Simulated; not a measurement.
# Pd/LiH/Pd: point defects in the barrier, part 3 of 7

Wanted: T(E) and conductance of Pd/LiH/Pd with and without defects. Both electrodes are Pd fcc(001) sqrt2 x sqrt2; the barrier is LiH rock salt(001) sqrt2 x sqrt2 (non-polar). In the first transport cell, after relaxation, the nearest pair of electrode and barrier is Pd–Li at 2.82 Å, along the normal, at the lower face and Pd–Li at 2.82 Å, along the normal, at the upper one. The defect repeats every 4.0 Å in its plane, so the defects form a dense ordered sheet. All share a net of side 4.01 Å, which strains the lower electrode by +1.8 % and the barrier by +0.0 %, against typed lattice constants near PBE's. The first steps treat the bulk electrodes alone.

PBE DFT, plane waves, PAW files (the session's first sound run).

So far. Step 3 (Relaxation, 32 atoms): The largest force component on a free atom ends at 0.016 eV/Å. The work functions of the outer faces are 5.07 and 5.07 eV.

## (4) Transmission over a wide range of energy, inserted clean, gap between the electrodes 11.59 Å

This step: PBE DFT, plane waves, PAW files; ballistic transmission by layer matching between semi-infinite leads.

System of this step: Pd/LiH/Pd. The cell holds 60 atoms: 44 Pd, 8 H and 8 Li. Its edges and angles: a = 4.010 Å, b = 4.010 Å, c = 64.039 Å, α = 90.0°, β = 90.0°, γ = 90.0°. Regions: left electrode, 22 atoms (22 Pd); barrier, 16 atoms (8 H and 8 Li); right electrode, 22 atoms (22 Pd). Vacuum lies along c.

The relaxed core is set between ideal electrode layers (this cell holds 4 atomic planes between the electrodes; where that differs from the relaxed slab, whole periods were copied in or cut out without a new relaxation), which the solver continues as semi-infinite leads. A wide energy window on a coarse mesh (8×8) shows where the Fermi level lies against the barrier's bands; the projected density of states shows how far the metals' states reach in.

input.yaml

```yaml
crystal:
  lattice:
    - [4.01, 0.0, 0.0]
    - [0.0, 4.01, 0.0]
    - [0.0, 0.0, 64.0393590777]
  atoms:
    - { symbol: Pd, position: [0.0, 0.0, 0.1093077773] }
    - { symbol: Pd, position: [0.5, 0.5, 0.1093077773] }
    - { symbol: Pd, position: [0.5, 0.0, 0.1393669186] }
    - { symbol: Pd, position: [0.0, 0.5, 0.1393669186] }
    - { symbol: Pd, position: [0.0, 0.0, 0.16942606] }
    - { symbol: Pd, position: [0.5, 0.5, 0.16942606] }
    - { symbol: Pd, position: [0.5, 0.0, 0.1994852013] }
    - { symbol: Pd, position: [0.0, 0.5, 0.1994852013] }
    - { symbol: Pd, position: [0.0, 0.0, 0.2295443426] }
    - { symbol: Pd, position: [0.5, 0.5, 0.2295443426] }
    - { symbol: Pd, position: [0.5, 0.0, 0.259603484] }
    - { symbol: Pd, position: [0.0, 0.5, 0.259603484] }
    - { symbol: Pd, position: [0.0, 0.0, 0.2896626253] }
    - { symbol: Pd, position: [0.5, 0.5, 0.2896626253] }
    - { symbol: Pd, position: [0.5, 0.0, 0.3197217666] }
    - { symbol: Pd, position: [0.0, 0.5, 0.3197217666] }
    - { symbol: Pd, position: [0.0, 0.0, 0.349780908] }
    - { symbol: Pd, position: [0.5, 0.5, 0.349780908] }
    - { symbol: Pd, position: [0.5, 0.0, 0.3798400493] }
    - { symbol: Pd, position: [0.0, 0.5, 0.3798400493] }
    - { symbol: Pd, position: [0.0, 0.0, 0.4094740106] }
    - { symbol: Pd, position: [0.5, 0.5, 0.4094740106] }
    - { symbol: H, position: [0.5, 0.0, 0.4536142324] }
    - { symbol: H, position: [0.0, 0.5, 0.4536142324] }
    - { symbol: Li, position: [0.0, 0.0, 0.4535814506] }
    - { symbol: Li, position: [0.5, 0.5, 0.4535814506] }
    - { symbol: H, position: [0.0, 0.0, 0.4845625704] }
    - { symbol: H, position: [0.5, 0.5, 0.4845625704] }
    - { symbol: Li, position: [0.5, 0.0, 0.4843837535] }
    - { symbol: Li, position: [0.0, 0.5, 0.4843837535] }
    - { symbol: H, position: [0.5, 0.0, 0.5154375839] }
    - { symbol: H, position: [0.0, 0.5, 0.5154375839] }
    - { symbol: Li, position: [0.0, 0.0, 0.5156164065] }
    - { symbol: Li, position: [0.5, 0.5, 0.5156164065] }
    - { symbol: H, position: [0.0, 0.0, 0.5463859415] }
    - { symbol: H, position: [0.5, 0.5, 0.5463859415] }
    - { symbol: Li, position: [0.5, 0.0, 0.5464186324] }
    - { symbol: Li, position: [0.0, 0.5, 0.5464186324] }
    - { symbol: Pd, position: [0.5, 0.0, 0.5905259429] }
    - { symbol: Pd, position: [0.0, 0.5, 0.5905259429] }
    - { symbol: Pd, position: [0.0, 0.0, 0.6201599507] }
    - { symbol: Pd, position: [0.5, 0.5, 0.6201599507] }
    - { symbol: Pd, position: [0.5, 0.0, 0.650219092] }
    - { symbol: Pd, position: [0.0, 0.5, 0.650219092] }
    - { symbol: Pd, position: [0.0, 0.0, 0.6802782334] }
    - { symbol: Pd, position: [0.5, 0.5, 0.6802782334] }
    - { symbol: Pd, position: [0.5, 0.0, 0.7103373747] }
    - { symbol: Pd, position: [0.0, 0.5, 0.7103373747] }
    - { symbol: Pd, position: [0.0, 0.0, 0.740396516] }
    - { symbol: Pd, position: [0.5, 0.5, 0.740396516] }
    - { symbol: Pd, position: [0.5, 0.0, 0.7704556574] }
    - { symbol: Pd, position: [0.0, 0.5, 0.7704556574] }
    - { symbol: Pd, position: [0.0, 0.0, 0.8005147987] }
    - { symbol: Pd, position: [0.5, 0.5, 0.8005147987] }
    - { symbol: Pd, position: [0.5, 0.0, 0.83057394] }
    - { symbol: Pd, position: [0.0, 0.5, 0.83057394] }
    - { symbol: Pd, position: [0.0, 0.0, 0.8606330814] }
    - { symbol: Pd, position: [0.5, 0.5, 0.8606330814] }
    - { symbol: Pd, position: [0.5, 0.0, 0.8906922227] }
    - { symbol: Pd, position: [0.0, 0.5, 0.8906922227] }
kpoints:
  mp_grid: { grid: [8, 8, 1] }
scf:
  occupations: { method: fermi_dirac, width: 0.1 }
  max_iter: 150
hamiltonian:
  xc: pbe
output:
  transmission:
    kmesh: [8, 8]
    e_range: [-2.1, 2.1]
    de: 0.07
    leads: [[8, 10], [48, 50]]
  dos: { projected: true, e_range: [-6, 5], de: 0.05 }
  write_potential: true
  write_density: true
  volumetric_format: npy
```

The run is started by

```console
dft run input.yaml --threads 8 --pin off --max-ram 40960MiB --backend cuda --events-out ev --progress --plain --runs-dir out --max-vram 78GiB
```

Numbers of over 12 decimals in the logs are rounded to 6 here.

What it wrote:

```text
Warning: the atoms were moved onto the symmetric positions of the space group found under crystal.symmetry.tolerance 1.0e-5 (fractional; no operation is sought that the atoms, as they stand in a round, miss by more than twice it, and no atom is moved by as much as it), and the run uses the moved positions. Before a round's move an operation carried an atom to 8.90e-6 Å from where it should land, the largest such dist [...]
[...]
Crystal: 60 atoms, lattice volume = 1029.759 Å³
Basis set: ecut = 420 eV, 20103 PW (Γ)
Bands: 495, of which v1, the nominal top of the filled ones, is band 412 counted from 1 (411 counted from 0)
Symmetry: 32 space group operations
[...]
k-points: 15 of 64
[...]
SCF 1 converged in 12 iterations: F = -308571.529732 eV  dr2 = 2.72e-8
[...]
SCF converged after 12 iterations
[...]
--- Transmission ---
  basis      : 137 plane waves across, 55 finite elements along
  points     : 15, standing for a mesh of 8 x 8
  on the GPU : 15 of these points
  energies   : 61 from -2.100000 to 2.100000 eV about the Fermi level, 0.070000 eV apart; the leads are filled to 0.000000 eV, and channels, transmission and decay are at 0.000000 eV
  crystal 0  : Pd2, at the sites [8, 10], period 1.9250 Å, over 19.25 Å; its Hamiltonian steps by up to 1.4 meV
    offset         : up to 0.0000 Å between an atom of the period and one for which it stands
    channels       : 3.015625e0 a spin
    conductance    : none, the energies end too early or step too widely for 300 K: set another output.transmission.e_range or a lower de, or, where they end at an eighth of basis.ecutwfc, a higher one
    slowest decay  : 0.0768 /Å at (0.5000, 0.2500)
[...]
channels       : 3.015625e0 a spin
[...]
slowest decay  : 0.0771 /Å at (0.5000, 0.2500)
  junction   : crystal 0 to crystal 1, 16.36 to 47.15 Å
    transmission   : 1.142038e-1 a spin
[...]
```

Run time: 23 s. Hardware: 1 × NVIDIA GB200 with 8 threads of Arm Neoverse V2, shared host; peak memory 5.1 GiB; 2.3 min of CPU time.

Numbers from this step:

```
free energy                                         : -308571.5297 eV
Fermi energy                                        : 11.36 eV
level to which the leads are filled                 : 0 eV from the Fermi level
transmission at the Fermi level (a spin, zone mean) : 0.1142
channels of the lower lead                          : 3.016
channels of the upper lead                          : 3.016
potential step in the lower lead                    : 1.4 meV
potential step in the upper lead                    : 1.4 meV
```

One spin. Table of transmission, zone mean by energy, zero at the Fermi level:

```
energy (eV)  transmission, zone mean
      -2.10                    0.408
      -1.96                    0.559
      -1.89                    0.713
      -1.75                    0.750
      -1.68                    0.541
      -1.54                    0.345
      -1.40                    0.576
      -1.33                    0.505
      -1.19                    0.461
      -1.05                    0.435
      -0.98                    0.497
      -0.84                     0.44
      -0.77                    0.381
      -0.63                    0.422
      -0.49                    0.296
      -0.42                    0.273
      -0.28                    0.239
      -0.14                    0.120
      -0.07                    0.129
       0.00                    0.114
       0.07                    0.105
       0.14                   0.0878
       0.28                   0.0727
       0.42                    0.062
       0.49                   0.0580
       0.63                   0.0522
       0.77                   0.0484
       0.84                   0.0471
       0.98                   0.0454
       1.05                   0.0450
       1.19                   0.0447
       1.33                   0.0453
       1.40                   0.0458
       1.54                   0.0474
       1.68                   0.0496
       1.75                   0.0509
       1.89                   0.0540
       1.96                   0.0558
       2.10                   0.0598
```

One spin. Open channels, zone mean against energy, zero at the Fermi level:

```
energy (eV)  lower lead  upper lead
      -2.10         3.5         3.5
      -1.96        3.81        3.81
      -1.89        4.62        4.56
      -1.75        4.44        4.44
      -1.68        4.56        4.56
      -1.54        4.66        4.66
      -1.40        4.72        4.72
      -1.33        4.92        4.92
      -1.19        4.64        4.64
      -1.05        4.20        4.20
      -0.98         4.5        4.38
      -0.84        4.56        4.56
      -0.77        4.62        4.62
      -0.63        4.38        4.38
      -0.49        4.25        4.25
      -0.42        4.44        4.44
      -0.28        5.12        5.12
      -0.14         4.5         4.5
      -0.07        4.20        4.20
       0.00        3.02        3.02
       0.07        2.58        2.58
       0.14        2.27        2.27
       0.28        1.55        1.55
       0.42        1.27        1.27
       0.49        1.27        1.27
       0.63        1.33        1.33
       0.77        1.58        1.58
       0.84        1.58        1.58
       0.98        1.58        1.58
       1.05        1.45        1.45
       1.19        1.64        1.64
       1.33        1.64        1.64
       1.40        1.77        1.77
       1.54        1.77        1.77
       1.68        1.77        1.77
       1.75        1.77        1.77
       1.89        1.77        1.77
       1.96        1.77        1.77
       2.10        1.70        1.70
```

Transmission over k1 and k2. At 0.0000 eV from the Fermi level.

Ten even steps from '_' (0.000) to '@' (0.406):
```
______..::..____
____..==**==..__
__..==%%@@%%==..
..::**@@**@@**::
__..==%%@@%%==..
____..==**==..__
______..::..____
________..______
```
Columns: k1 (b1) from -0.5 to 0.375; rows upwards: k2 (b2) from -0.5 to 0.375.

Projected DOS an atom over height of the atomic layer and energy from the Fermi level. Layers: Pd2 Pd2 Pd2 Pd2 Pd2 Pd2 Pd2 Pd2 Pd2 Pd2 Pd2 Li2H2 Li2H2 Li2H2 Li2H2 Pd2 Pd2 Pd2 Pd2 Pd2 Pd2 Pd2 Pd2 Pd2 Pd2 Pd2; projections on atoms miss part of the total, and the computed bands can run out at the top of the range; a column is the mean of 2 neighbouring layers, the last of those left over.

Ten even steps from '_' (0.00 states/eV) to '@' (2.53 states/eV), each cell a mean:
```
__________________________
__________________________
__________________________
__________________________
__________________________
__________________________
__________________________
__________________________
__________________________
::::::::::..__..::::::::::
@@%%%%@@@@==__==@@@@%%%%@@
@@**********__**********@@
%%########++__++########%%
%%****##**++__++**##****%%
@@@@@@@@@@++..++@@@@@@@@@@
**########--__--########**
##********==__==********##
##******##--__--##******##
==@@%%%%@@..__..@@%%%%@@==
..------::______::------..
__________________________
__________________________
```
Columns: height of the atomic layer (Å) from 7.96 to 56.1 (not evenly spaced); rows upwards: energy from the Fermi level (eV) from -6 to 5.

At the Fermi level the transmission is 0.11, as a zone mean for one spin on this coarse mesh. At the Fermi level the layers of this cell's barrier hold from 0.011 to 0.063 states an eV and atom. In the worse lead the potential repeats within 1.4 meV, which the program lets pass.

## (5) Conductance on a fine mesh, inserted clean, gap between the electrodes 11.59 Å

The conductance needs T(E) within ten thermal energies of the Fermi level, on steps under 1.5 kT, and a finer mesh (16×16), since the current can rest on few wavevectors.

input.yaml, as its differences from that of step 4:

```diff
@@ -75,9 +75,5 @@
   transmission:
-    kmesh: [8, 8]
-    e_range: [-2.1, 2.1]
-    de: 0.07
+    kmesh: [16, 16]
+    e_range: [-0.26, 0.27]
+    de: 0.0375
     leads: [[8, 10], [48, 50]]
-  dos: { projected: true, e_range: [-6, 5], de: 0.05 }
-  write_potential: true
-  write_density: true
-  volumetric_format: npy
```

What it wrote:

```text
[...]
Crystal: 60 atoms, lattice volume = 1029.759 Å³
Basis set: ecut = 420 eV, 20103 PW (Γ)
Bands: 495, of which v1, the nominal top of the filled ones, is band 412 counted from 1 (411 counted from 0)
Symmetry: 32 space group operations
[...]
k-points: 15 of 64
[...]
SCF 1 converged in 12 iterations: F = -308571.529732 eV  dr2 = 2.72e-8
[...]
SCF converged after 12 iterations
[...]
--- Transmission ---
  basis      : 137 plane waves across, 53 finite elements along
  points     : 45, standing for a mesh of 16 x 16
  on the GPU : 45 of these points
  filling    : by the input's occupations and mesh, since the crystals that have channels conduct as metals do. If one of these is a semiconductor, that mesh has misplaced its level
[...]
filled         : 36.6 meV over the level at which it is neutral
    channels       : 2.941406e0 a spin
    conductance    : 1.4846e15 S/m² at 300 K; may be off by some 0.0 % by where its bands' edges are placed, 5.2 % from the k-mesh, 13.3 % from the distance to neutral
    slowest decay  : 0.0128 /Å at (0.4375, 0.3750)
[...]
filled         : 35.6 meV over the level at which it is neutral
    channels       : 3.003906e0 a spin
[...]
slowest decay  : 0.0674 /Å at (0.5000, 0.4375)
  junction   : crystal 0 to crystal 1, 16.36 to 47.15 Å
    transmission   : 1.104727e-1 a spin
    conductance    : 5.5106e13 S/m² at 300 K (5.5298e13 on every other point, 5.5654e13 on every other energy)
    error estimate : 1.0 % from the energy spacing and 9.0 % from band edges of the leads and from resonances (wavevectors taken as independent; lower de), 2.9 % from the k-mesh, 1.4 % from the steps of its leads' Hamiltonians or their offsets (lay more layers), 7.5 % from the distance to neutral
    resistance     : 1.7479e-2 Ω µm² beyond half of each lead's own
```

Run time: 55 s. Hardware: 1 × NVIDIA GB200 with 8 threads; peak memory 1.9 GiB.

This step gave:

- transmission at the Fermi level (a spin, zone mean): 0.1105
- channels of the lower lead: 2.941
- channels of the upper lead: 3.004
- ballistic conductance of the lower lead: 1.48e15 S/m²
- ballistic conductance of the upper lead: 1.49e15 S/m²
- junction conductance: 5.51e13 S/m²
- error estimates by source, in the log's order: 1, 9, 2.9, 1.4, 7.5 %
- resistance-area product beyond the leads: 0.01748 Ω um²

One spin. Transmission, zone mean against energy, zero at the Fermi level:

```
energy (eV)  transmission, zone mean
     -0.260                    0.196
     -0.223                    0.172
     -0.185                    0.159
     -0.147                    0.156
     -0.110                    0.142
     -0.072                    0.131
     -0.035                    0.119
      0.003                    0.111
      0.040                    0.106
      0.077                    0.101
      0.115                   0.0917
      0.152                   0.0872
      0.190                   0.0825
      0.228                   0.0780
      0.265                   0.0742
```

One spin. Open channels, zone mean against energy, zero at the Fermi level:

```
energy (eV)  lower lead  upper lead
     -0.260        5.02        5.02
     -0.223        4.95        4.95
     -0.185        5.02        5.03
     -0.147        4.88        4.84
     -0.110        4.72        4.69
     -0.072        3.94        3.91
     -0.035        3.58        3.58
      0.003        2.94        3.00
      0.040        2.60        2.60
      0.077        2.46        2.46
      0.115        2.25        2.25
      0.152        2.21        2.21
      0.190        2.04        2.07
      0.228        1.85        1.85
      0.265        1.65        1.65
```

Transmission over k1 and k2. At 0.0025 eV from the Fermi level; zeros and values more than six decades under the largest are shown at that floor.

log10 of the mean of each cell; the least values stand at a floor. Values, 12 rows by 16 columns:
```
-6.4 -6.4 -4.4 -3.4 -2.8 -2.1 -1.4 -1.2 -1.1 -1.2 -1.4 -2.1 -2.8 -3.4 -4.4 -6.4
-6.4 -4.7 -3.1 -2.4 -1.8 -2.1 -1.0 -0.9 -0.8 -0.9 -1.0 -2.1 -1.8 -2.4 -3.1 -4.7
-6.4 -3.3 -2.5 -1.7 -1.3 -1.0 -0.8 -0.6 -0.6 -0.6 -0.8 -1.0 -1.3 -1.7 -2.5 -3.3
-2.2 -2.0 -1.6 -1.5 -0.9 -0.7 -0.6 -0.5 -0.4 -0.5 -0.6 -0.7 -0.9 -1.5 -1.6 -2.0
-1.5 -1.3 -1.1 -0.8 -0.7 -0.5 -0.4 -0.4 -0.5 -0.4 -0.4 -0.5 -0.7 -0.8 -1.1 -1.3
-1.2 -1.1 -1.0 -0.8 -0.6 -0.5 -0.4 -0.5 -0.6 -0.5 -0.4 -0.5 -0.6 -0.8 -1.0 -1.1
-1.4 -1.3 -1.0 -0.8 -0.6 -0.5 -0.4 -0.4 -0.5 -0.4 -0.4 -0.5 -0.6 -0.8 -1.0 -1.3
-2.0 -1.8 -1.4 -1.2 -0.8 -0.7 -0.5 -0.4 -0.4 -0.4 -0.5 -0.7 -0.8 -1.2 -1.4 -1.8
-3.7 -2.8 -2.1 -1.7 -1.1 -0.9 -0.7 -0.6 -0.5 -0.6 -0.7 -0.9 -1.1 -1.7 -2.1 -2.8
-6.4 -4.6 -3.0 -2.2 -1.7 -2.4 -1.0 -0.8 -0.8 -0.8 -1.0 -2.4 -1.7 -2.2 -3.0 -4.6
-6.4 -6.4 -4.1 -3.1 -2.6 -2.0 -1.3 -1.1 -1.0 -1.1 -1.3 -2.0 -2.6 -3.1 -4.1 -6.4
-6.4 -6.4 -6.4 -5.0 -3.8 -2.8 -1.6 -1.3 -1.2 -1.3 -1.6 -2.8 -3.8 -5.0 -6.4 -6.4
```
Columns: k1 (b1) from -0.5 to 0.438; rows upwards: k2 (b2) from -0.5 to 0.438.

G = 5.5e13 S/m² (1/G = 0.0181 Ω µm²). The largest error estimate is 9 %. In the worse lead the potential repeats within 1.4 meV, which the program lets pass. By hand, Landauer's formula with T at one energy: G = (e²/h) ΣT / A = 3.874e-5 S × 0.221 / 16.08 Å² = 5.3e13 S/m², with T summed over both spins. The printed value averages T over the Fermi window and is 1.0 times this.

[end of part 3 of 7]

[Logs are printed without paths, hosts, clocks, repeated set-up lines and the standing remarks that a program may print on its own settings, such as how far it seeks lower states.]

[Hosts, paths, dates, database ids (printed as entryN), source tags and the programs' standing remarks are cut or masked in the printed files.]
